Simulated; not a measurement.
**Stack of Sc2CF2 MXene under Ta2CO2 MXene, upper layer turned by 180° in a perpendicular field**

Wanted: the out-of-plane response of the stack of Sc2CF2 MXene under Ta2CO2 MXene, upper layer turned by 180°. A positive field points along +c.

Program: an electronic-structure code. Level of theory: plane-wave DFT, PBE-D3(BJ), built-in PAW. Results are calculated unless marked as measured.

### 1. The structure

The cell holds 10 atoms: 2 F, 2 Sc, 2 C, 2 O and 2 Ta. Its edges and angles: a = 3.226 Å, b = 3.226 Å, c = 55.235 Å, α = 90.0°, β = 90.0°, γ = 120.0°. Regions: layer 1: Sc2CF2 MXene, 5 atoms (2 F, 2 Sc and 1 C); layer 2: Ta2CO2 MXene, 5 atoms (2 O, 2 Ta and 1 C). Vacuum lies along c.

### 2. Relaxing the slab

The starting cell is a guess, so the in-plane lattice and the atoms are relaxed first, with the slab cut off from its images along the normal.

Input file input.yaml:

```yaml
crystal:
  lattice:
    - [3.22608, 0.0, 0.0]
    - [-1.61304, 2.7938672346, 0.0]
    - [0.0, 0.0, 55.2354256482]
  atoms:
    - { symbol: F, position: [0.3333333333, 0.6666666667, 0.3901481657] }
    - { symbol: Sc, position: [0.6666666667, 0.3333333333, 0.4077084504] }
    - { symbol: C, position: [0.0, 0.0, 0.4307539] }
    - { symbol: Sc, position: [0.3333333333, 0.6666666667, 0.4537993496] }
    - { symbol: F, position: [0.6666666667, 0.3333333333, 0.4713596343] }
    - { symbol: O, position: [0.0, 0.0, 0.5220517393] }
    - { symbol: Ta, position: [0.6666666667, 0.3333333333, 0.5429063372] }
    - { symbol: C, position: [0.3333333333, 0.6666666667, 0.5659517868] }
    - { symbol: Ta, position: [0.0, 0.0, 0.5889972364] }
    - { symbol: O, position: [0.6666666667, 0.3333333333, 0.6098518343] }
  periodic: [true, true, false]
kpoints:
  mp_grid: { grid: [12, 12, 1] }
hamiltonian:
  xc: pbe
  dispersion: d3bj
scf:
  occupations: { method: fermi_dirac, width: 0.05 }
  convergence: { dr2_threshold: 1.0e-09 }
relax:
  f_tol: 0.004
  max_steps: 90
  cell: {}
output:
  write_potential: true
  write_density: true
  volumetric_format: npy
```

Launch:

```
$ dft run input.yaml --threads 4 --pin off --max-ram 6144MiB --backend cpu --events-out ev --progress --plain --runs-dir out
```

Numbers of over 12 decimals in the logs are rounded to 6 here.

What it wrote:

```text
Warning: relax.cell: scf.convergence.dr2_threshold = 1e-9 eV is looser than the 2.04091183797e-10 eV advised for a relaxation that steers and ends on the stress (1e-10 eV for each atom of the cell: 10, times the square of relax.cell.stress_2d_tol = 0.05 N/m over 22.1 Å (the atoms' height at the walk's start and 5 Å past either face), 2.259e-2 GPa, over a crystal's default 0.05). What an SCF threshold leaves in a stress goes as its square root, and in the free energy as the threshold itself, and one threshold admits the most on a small cell: [figures from the program's tests cut] Set scf.convergence.dr2_threshold to 2.04091183797e-10 eV or tighter. [rest of the remark cut]
Engine: dft, aarch64-unknown-linux-gnu
Pseudopotentials: kind: paw
Pseudopotential: F, paw, valence charge 7, recommended cutoff 420 eV (normal), F.paw
Pseudopotential: Sc, paw, valence charge 11, recommended cutoff 420 eV (normal), Sc.paw
Pseudopotential: C, paw, valence charge 4, recommended cutoff 420 eV (normal), C.paw
Pseudopotential: O, paw, valence charge 6, recommended cutoff 420 eV (normal), O.paw
Pseudopotential: Ta, paw, valence charge 13, recommended cutoff 420 eV (normal), Ta.paw
Functional definition: PBE
  parameter kappa = 0.804
  parameter beta = 0.066725
  exchange = pbe_x(kappa = kappa, mu = beta*pi^2/3)
  correlation = pbe_c(beta = beta)
Crystal: 10 atoms, lattice volume = 497.850 Å³
Basis set: ecut = 420 eV, 9917 PW (Γ), exchange–correlation on 48×48×750 points (8 copies of the dense FFT grid, shifted against one another)
Bands: 51, of which v1, the nominal top of the filled ones, is band 41 counted from 1 (40 counted from 0)
Symmetry: 6 space group operations
Space group: P3m1 (ITA 156), of the structure as read, at distance tolerance 7.9e-5 Å
k-points: 19 of 144 (time reversal used)
Non-local potential: F, projectors of the file, l = 0: 2, l = 1: 2, l = 2: 1
Non-local potential: Sc, projectors of the file, l = 0: 3, l = 1: 2, l = 2: 3, l = 3: 1
Non-local potential: C, projectors of the file, l = 0: 2, l = 1: 2, l = 2: 1
Non-local potential: O, projectors of the file, l = 0: 2, l = 1: 2, l = 2: 1
Non-local potential: Ta, projectors of the file, l = 0: 3, l = 1: 2, l = 2: 2, l = 3: 1
PAW form: soft (Blöchl's): semilocal exchange-correlation on the pseudo side does not see the compensation charge
PAW one-centre angular grid: F, 110 points (default); XC on 64 Gauss nodes
PAW one-centre angular grid: Sc, 590 points (default); XC on 64 Gauss nodes
PAW one-centre angular grid: C, 110 points (default); XC on 64 Gauss nodes
PAW one-centre angular grid: O, 110 points (default); XC on 64 Gauss nodes
PAW one-centre angular grid: Ta, 590 points (default); XC on 64 Gauss nodes
Initial density: superposition of atomic densities (neutral atoms: chi_scale 0, normalization atom), corrected by the library's trained network
Initial wavefunctions: pseudopotential atomic-orbital guess
Functional: x = pbe(κ = 0.804, μ = 0.219515), c = pbe(β = 0.066725)
SCF iter   1: F=—  HF=-27401.358377 eV  |F-HF|=—  |Δ(HF+E_count)|=         —  Δρ=2.54e-3  dr2=2.18e-1  ethr=1.77e-3  ⟨swp⟩=11.9  Hψ=6178  notcnv=0  defer=13
preconditioner: auto → LDOS  [metal: Δε(μ)=0.094 eV  Ē_g=8.986 eV  σ=0.050 eV  W_gap=0.43  n_scr=34 (ndim 8)  ℏωp=11.3 eV  f_vac=0.733  D(μ)=1.20/eV (n_scr^D=10)  β→1.0]
SCF iter   2: F=—  HF=-27401.879089 eV  |F-HF|=—  |Δ(HF+E_count)|=   5.21e-1  Δρ=1.22e-2  dr2=4.28e1  ethr=2.65e-4  ⟨swp⟩=3.8  Hψ=2169  notcnv=0  defer=52  recentre
SCF iter   3: F=—  HF=-27401.357384 eV  |F-HF|=—  |Δ(HF+E_count)|=   5.22e-1  Δρ=2.02e-3  dr2=1.92e-1  ethr=2.65e-4  ⟨swp⟩=3.8  Hψ=2283  notcnv=0  defer=37
SCF iter   4: F=—  HF=-27401.351607 eV  |F-HF|=—  |Δ(HF+E_count)|=   5.78e-3  Δρ=1.56e-3  dr2=1.08e-1  ethr=2.34e-4  ⟨swp⟩=1.9  Hψ=1218  notcnv=0  defer=42
SCF iter   5: F=—  HF=-27401.348102 eV  |F-HF|=—  |Δ(HF+E_count)|=   3.50e-3  Δρ=5.64e-4  dr2=1.51e-2  ethr=1.31e-4  ⟨swp⟩=2.8  Hψ=1252  notcnv=0  defer=42
SCF iter   6: F=—  HF=-27401.348501 eV  |F-HF|=—  |Δ(HF+E_count)|=   3.99e-4  Δρ=3.35e-4  dr2=1.34e-2  ethr=1.85e-5  ⟨swp⟩=2.2  Hψ=1462  notcnv=0  defer=47
SCF iter   7: F=—  HF=-27401.348403 eV  |F-HF|=—  |Δ(HF+E_count)|=   9.81e-5  Δρ=1.86e-4  dr2=5.13e-3  ethr=1.64e-5  ⟨swp⟩=1.4  Hψ=961  notcnv=0  defer=47
SCF iter   8: F=—  HF=-27401.348398 eV  |F-HF|=—  |Δ(HF+E_count)|=   5.22e-6  Δρ=1.43e-4  dr2=3.73e-3  ethr=6.26e-6  ⟨swp⟩=1.6  Hψ=1071  notcnv=0  defer=47
SCF iter   9: F=—  HF=-27401.348325 eV  |F-HF|=—  |Δ(HF+E_count)|=   7.24e-5  Δρ=5.66e-5  dr2=5.36e-4  ethr=4.54e-6  ⟨swp⟩=1.4  Hψ=966  notcnv=0  defer=47
SCF iter  10: F=—  HF=-27401.348313 eV  |F-HF|=—  |Δ(HF+E_count)|=   1.21e-5  Δρ=1.99e-5  dr2=1.96e-5  ethr=6.54e-7  ⟨swp⟩=1.9  Hψ=1137  notcnv=0  defer=47
SCF iter  11: F=—  HF=-27401.348305 eV  |F-HF|=—  |Δ(HF+E_count)|=   8.22e-6  Δρ=2.46e-5  dr2=3.09e-5  ethr=2.39e-8  ⟨swp⟩=3.1  Hψ=1872  notcnv=0  defer=47
SCF iter  12: F=—  HF=-27401.348312 eV  |F-HF|=—  |Δ(HF+E_count)|=   6.75e-6  Δρ=4.49e-5  dr2=1.72e-5  ethr=2.39e-8  ⟨swp⟩=2.8  Hψ=1748  notcnv=0  defer=47
SCF iter  13: F=—  HF=-27401.348305 eV  |F-HF|=—  |Δ(HF+E_count)|=   6.61e-6  Δρ=2.08e-5  dr2=3.40e-6  ethr=2.10e-8  ⟨swp⟩=2.5  Hψ=1602  notcnv=0  defer=47
SCF iter  14: F=—  HF=-27401.347976 eV  |F-HF|=—  |Δ(HF+E_count)|=   3.29e-4  Δρ=5.81e-6  dr2=3.30e-7  ethr=4.15e-9  ⟨swp⟩=3.1  Hψ=1665  notcnv=0  defer=47
SCF iter  15: F=—  HF=-27401.347976 eV  |F-HF|=—  |Δ(HF+E_count)|=   4.53e-8  Δρ=1.08e-6  dr2=8.03e-9  ethr=4.02e-10  ⟨swp⟩=3.3  Hψ=2091  notcnv=0  defer=47
SCF iter  16: F=—  HF=-27401.347976 eV  |F-HF|=—  |Δ(HF+E_count)|=   2.02e-8  Δρ=1.12e-6  dr2=1.01e-8  ethr=9.79e-12  ⟨swp⟩=3.7  Hψ=2238  notcnv=0  defer=47
SCF iter  17: F=—  HF=-27401.347976 eV  |F-HF|=—  |Δ(HF+E_count)|=  4.69e-10  Δρ=5.24e-7  dr2=1.33e-9  ethr=9.79e-12  ⟨swp⟩=3.1  Hψ=1768  notcnv=0  defer=47
SCF iter  18: F=—  HF=-27401.347976 eV  |F-HF|=—  |Δ(HF+E_count)|=  1.96e-10  Δρ=4.63e-7  dr2=1.61e-9  ethr=1.22e-12  ⟨swp⟩=13.9  Hψ=8273  notcnv=0
SCF iter  19: F=-27401.347976 eV  HF=-27401.347976 eV  |F-HF|=3.60e-10  |Δ(HF+E_count)|=  3.27e-11  Δρ=2.00e-7  dr2=2.98e-10  ethr=1.22e-12  ⟨swp⟩=9.5  Hψ=7016  notcnv=0
SCF 1 converged in 19 iterations: F = -27401.347976 eV  dr2 = 2.98e-10
  greatest PAW one-centre occupation: 0.999 electrons in one spin orbital (limit 2), on the Ta atom at site 8 (counted from 0), in its partial waves of l = 0
[...]
relax step   5: F+E_penalty+E_count = -27402.05293865 eV  Δ(F+E_penalty+E_count) = -6.050e-3 eV  max|allowed force component| = 7.801e-2 eV/Å  Δτ_max = 0.0485 Å  P = -0.172 N/m  Ω = 481.016 Å³  energy of the carried Pulay correction = +1.298e-2 eV  fix = [c, alpha, beta]  reactions: c -0.000 N/m  (11 SCF iters, accepted)
[...]
relax step   6: F+E_penalty+E_count = -27402.05324001 eV  Δ(F+E_penalty+E_count) = -3.014e-4 eV  max|allowed force component| = 2.201e-2 eV/Å  Δτ_max = 0.0031 Å  P = -0.000 N/m  Ω = 480.885 Å³  energy of the carried Pulay correction = +1.308e-2 eV  fix = [c, alpha, beta]  reactions: c -0.000 N/m  (8 SCF iters, accepted)
[...]
relax step   7: F+E_penalty+E_count = -27402.05323539 eV  Δ(F+E_penalty+E_count) = +4.622e-6 eV  max|allowed force component| = 2.256e-3 eV/Å  Δτ_max = 0.0006 Å  P = +0.002 N/m  Ω = 480.908 Å³  energy of the carried Pulay correction = +1.307e-2 eV  fix = [c, alpha, beta]  reactions: c +0.000 N/m  (8 SCF iters, accepted)
[...]
relax step   8: F+E_penalty+E_count = -27402.04258272 eV  Δ(F+E_penalty+E_count) = +1.065e-2 eV  max|allowed force component| = 2.032e-3 eV/Å  Δτ_max = 0.0000 Å  P = -0.261 N/m  Ω = 480.908 Å³  fix = [c, alpha, beta]  reactions: c -0.000 N/m  stress off target by 2.61e-1 N/m on what of the cell is left free  SCF on the basis re-selected at this cell (its energy is not comparable with the rows above)  (7 SCF iters)
[...]
relax step   9: F+E_penalty+E_count = -27402.04296428 eV  Δ(F+E_penalty+E_count) = -3.816e-4 eV  max|allowed force component| = 1.143e-3 eV/Å  Δτ_max = 0.0014 Å  P = -0.005 N/m  Ω = 480.508 Å³  energy of the carried Pulay correction = +3.205e-4 eV  fix = [c, alpha, beta]  reactions: c -0.000 N/m  (7 SCF iters, accepted)
iter 1 solved again at ethr=8.49e-8 eV; its pass at ethr=3.10e-3 eV (dr2=6.96e-5 eV) is discarded
SCF iter   1: F=—  HF=-27402.042973 eV  |F-HF|=—  |Δ(HF+E_count)|=         —  Δρ=3.54e-6  dr2=1.15e-8  ethr=8.49e-8  ⟨swp⟩=7.7  Hψ=11279  notcnv=0
eigensolver tolerance schedule: the retry pair's looser diagonalisation over-reported the residual by 6053.23 of it (diagonalisation noise at 0.20 of the residual, at the tolerance the schedule requests for it); recorded, not acted on — ethr = c·dr2/N_el stays at c = 1.0e-1
preconditioner: auto → LDOS  [insulator: Δε(μ)=0.122 eV  Ē_g=9.229 eV  σ=0.050 eV  W_gap=0.54  n_scr=34 (ndim 8)  ℏωp=11.5 eV  f_vac=0.738  D(μ)=1.16/eV (n_scr^D=10)  ε∞_Penn≈2.5  β→1.0]
SCF iter   2: F=—  HF=-27402.042687 eV  |F-HF|=—  |Δ(HF+E_count)|=   2.86e-4  Δρ=3.17e-6  dr2=2.80e-8  ethr=1.40e-11  ⟨swp⟩=7.2  Hψ=4329  notcnv=0
SCF iter   3: F=—  HF=-27402.042687 eV  |F-HF|=—  |Δ(HF+E_count)|=   6.55e-9  Δρ=9.82e-7  dr2=4.90e-9  ethr=1.40e-11  ⟨swp⟩=3.3  Hψ=1845  notcnv=0
SCF iter   4: F=—  HF=-27402.042687 eV  |F-HF|=—  |Δ(HF+E_count)|=  4.18e-10  Δρ=3.60e-7  dr2=2.67e-9  ethr=5.98e-12  ⟨swp⟩=3.2  Hψ=1895  notcnv=0
SCF iter   5: F=-27402.042687 eV  HF=-27402.042687 eV  |F-HF|=8.59e-10  |Δ(HF+E_count)|=  9.46e-11  Δρ=2.83e-7  dr2=7.07e-10  ethr=1.22e-12  ⟨swp⟩=18.1  Hψ=8909  notcnv=0
SCF 10 converged in 5 iterations: F = -27402.042687 eV  dr2 = 7.07e-10
relax step  10: F+E_penalty+E_count = -27402.04268658 eV  Δ(F+E_penalty+E_count) = +2.777e-4 eV  max|allowed force component| = 1.138e-3 eV/Å  Δτ_max = 0.0000 Å  P = -0.009 N/m  Ω = 480.508 Å³  fix = [c, alpha, beta]  reactions: c -0.000 N/m  stress off target by 9.09e-3 N/m on what of the cell is left free  SCF on the basis re-selected at this cell (its energy is not comparable with the rows above)  (5 SCF iters)
basis re-selected at this cell: Δ(F+E_penalty+E_count) = +2.777e-4 eV, ΔP = -0.005 N/m vs the last step (what re-selecting the basis moved, of the pressure what is left beyond the Pulay correction that the steps carried, after the strain that the cell walked since its last selection, with what the two solves' SCF thresholds leave and, on support functions, any second-order correction that the steps lacked; it is no m [...]
WARN: The output density's exchange-correlation potential varies sharply where the density is thin. Do not read a vacuum level from v_tot or v_xc, or from such a field of the output density. On a cell that repeats whose density bears no net charge and no dipole along the vacuum's axis use v_es (v_loc + v_h of the components); under efield.dipole_correction with no amplitude use v_es + v_field, which holds any externa [...]
SCF converged after 5 iterations
Free energy (F): -27402.042687 eV
Harris-Foulkes:  -27402.042687 eV  (|F-HF|=8.59e-10)
Internal energy: -27402.033018 eV  (E = F + TS)
E sigma→0 (E₀):  -27402.037853 eV
Entropy (-TS):   -0.009668 eV (-0.967 meV/atom)
Fermi energy:    -5.182384 eV
--- Per-component energies (eV) ---
  E_band       = -2045.508281
  E_kinetic    = 2203.212290
  E_local      = -653447.958916  (includes V_loc(G=0)·N_el)
  E_nonlocal   = 485.536143
  E_hartree    = 325286.051159
  E_xc         = -1054.803030
  E_vxc        = -1186.271546  (∫ρ·V_xc dr)
  E_paw        = -19617.859252  (= ΣΔE_a)
  E_vpaw       = -672.133479  (= ΣTr[D̂ρ^β])
  E_aug_tail   = 0.009446  (compensation charges beyond the density's cutoff)
  E_ewald      = 318746.115616
  E_disp       = -2.336473  (pairwise vdW)
  E_smearing   = -0.009668  (= −TS)
  E_closure    = -0.000000  (closes the sum)
  Σ components = -27402.042687   (vs F -27402.042687, Δ=0.00e0)
--- Forces (eV/Å), atoms counted from 1 ---
  atom   1  F      0.00000000     0.00000000     0.00025261
  atom   2  Sc    -0.00000000    -0.00000000    -0.00044105
  atom   3  C      0.00000000     0.00000000     0.00026313
  atom   4  Sc     0.00000000     0.00000000    -0.00113581
  atom   5  F     -0.00000000    -0.00000000     0.00104596
  atom   6  O     -0.00000000    -0.00000000    -0.00062965
  atom   7  Ta    -0.00000000    -0.00000000    -0.00000544
  atom   8  C      0.00000000     0.00000000     0.00063412
  atom   9  Ta     0.00000000     0.00000000    -0.00039598
  atom  10  O      0.00000000     0.00000000     0.00043027
  max |Σ_I F_I| component: 1.82e-5 eV/Å
--- 2D stress c σ (N/m, compression-positive) ---
       -0.009091       0.000000      -0.000000
        0.000000      -0.009091       0.000000
       -0.000000       0.000000      -0.000000
  P = ½ c Tr σ = -0.0091 N/m
--- Band table (eV; the first three rows and the last of 19) ---
  k-point 0: bands = [... 37 lower, -7.0309, -5.8552, -5.8552, -5.2705, -5.2705, -4.8601, -3.4561, -3.4561, ... 6 higher]
  k-point 1: bands = [... 37 lower, -6.9782, -5.7652, -5.5479, -5.4663, -5.3220, -4.7519, -3.3617, -3.3606, ... 6 higher]
  k-point 2: bands = [... 37 lower, -6.8608, -6.1698, -6.0214, -5.4382, -4.8333, -4.2751, -3.2320, -3.1957, ... 6 higher]
  k-point 18: bands = [... 37 lower, -7.2952, -7.2878, -6.5632, -4.6638, -4.1417, -4.1380, -2.4331, -2.1224, ... 6 higher]
  the weakly bound empty levels are not read free of the cell's end (no_gap_told)
--- Relaxed structure (8 steps of the walk, 8 accepted, 2 SCFs on fresh bases) ---
  F+E_penalty+E_count = -27402.04268658 eV   max|allowed force component| = 1.138e-3 eV/Å   (the final SCF, on the basis selected at the relaxed cell)
  cell:  # Å, volume = 480.5080 Å³
    - [3.169393, 0, 0]
    - [-1.584697, 2.744775, 0]
    - [0, 0, 55.2354256482]
  atoms:
    - { symbol: F, position: [0.333333, 0.666667, 0.389641] }
    - { symbol: Sc, position: [0.666667, 0.333333, 0.410977] }
    - { symbol: C, position: [-1.563189239041256e-17, -2.2204460492583913e-17, 0.434118] }
    - { symbol: Sc, position: [0.333333, 0.666667, 0.457334] }
    - { symbol: F, position: [0.666667, 0.333333, 0.478268] }
    - { symbol: O, position: [-1.8306135822155527e-17, -2.22044604925839e-17, 0.521195] }
    - { symbol: Ta, position: [0.666667, 0.333333, 0.540352] }
    - { symbol: C, position: [0.333333, 0.666667, 0.562619] }
    - { symbol: Ta, position: [-2.0352345979547362e-17, -2.2204460492583922e-17, 0.584912] }
    - { symbol: O, position: [0.666667, 0.333333, 0.604111] }
```

Elapsed: 2.4 min, on 4 threads of Arm Neoverse V2, shared host; peak memory 1.2 GiB; 9.6 min of CPU time.

The steps of the relaxation:

```
step  energy less that of the first step (eV)  largest force component (eV/Å)  volume (Å³)
   1                                   0.0000                          1.7796       497.85
   2                                  -0.5874                          1.3623       482.81
   3                                  -0.6485                          0.4462       469.92
   4                                  -0.6989                          0.3555       480.31
   5                                  -0.7050                          0.0780       481.02
   6                                  -0.7053                          0.0220       480.89
   7                                  -0.7053                          0.0023       480.91
  8*                                  -0.6946                          0.0020       480.91
   9                                  -0.6950                          0.0011       480.51
 10*                                  -0.6947                          0.0011       480.51
```

Relaxation steps marked * repeat the geometry before them on a plane-wave basis chosen anew for their cell, so energy and pressure can jump there.

Forces are held to the 6 operations that the run works with; a distortion that breaks them can't arise in this run.

```
cell as run  before  after  change
      a (Å)   3.226  3.169  -1.8 %
      b (Å)   3.226  3.169  -1.8 %
```

The atoms that moved most (Å, along periodic axes as changes of fractional coordinates times the final cell, across vacuum about the mean position):

```
atom     dx     dy      dz  length
  F5  0.000  0.000   0.382   0.382
 O10  0.000  0.000  -0.317   0.317
 Ta9  0.000  0.000  -0.226   0.226
 Sc4  0.000  0.000   0.195   0.195
  C3  0.000  0.000   0.186   0.186
  C8  0.000  0.000  -0.184   0.184
 Sc2  0.000  0.000   0.181   0.181
 Ta7  0.000  0.000  -0.141   0.141
```

Numbers from this step:

```
energy at zero smearing : -27402.0379 eV
```

The lattice constant a goes from 3.226 to 3.169 Å.

(Part 1 of 4 ends here.)

[Logs are printed without paths, hosts, clocks, repeated set-up lines and the standing remarks that a program may print on its own settings, such as how far it seeks lower states.]

[Hosts, paths, dates, database ids (printed as entryN), source tags and the programs' standing remarks are cut or masked in the printed files.]

[Maps of the electrostatic potential energy from the program leave out the sawtooth potential of an applied field or a dipole correction, so their vacuum need not be flat; planar profiles and work functions include it.]
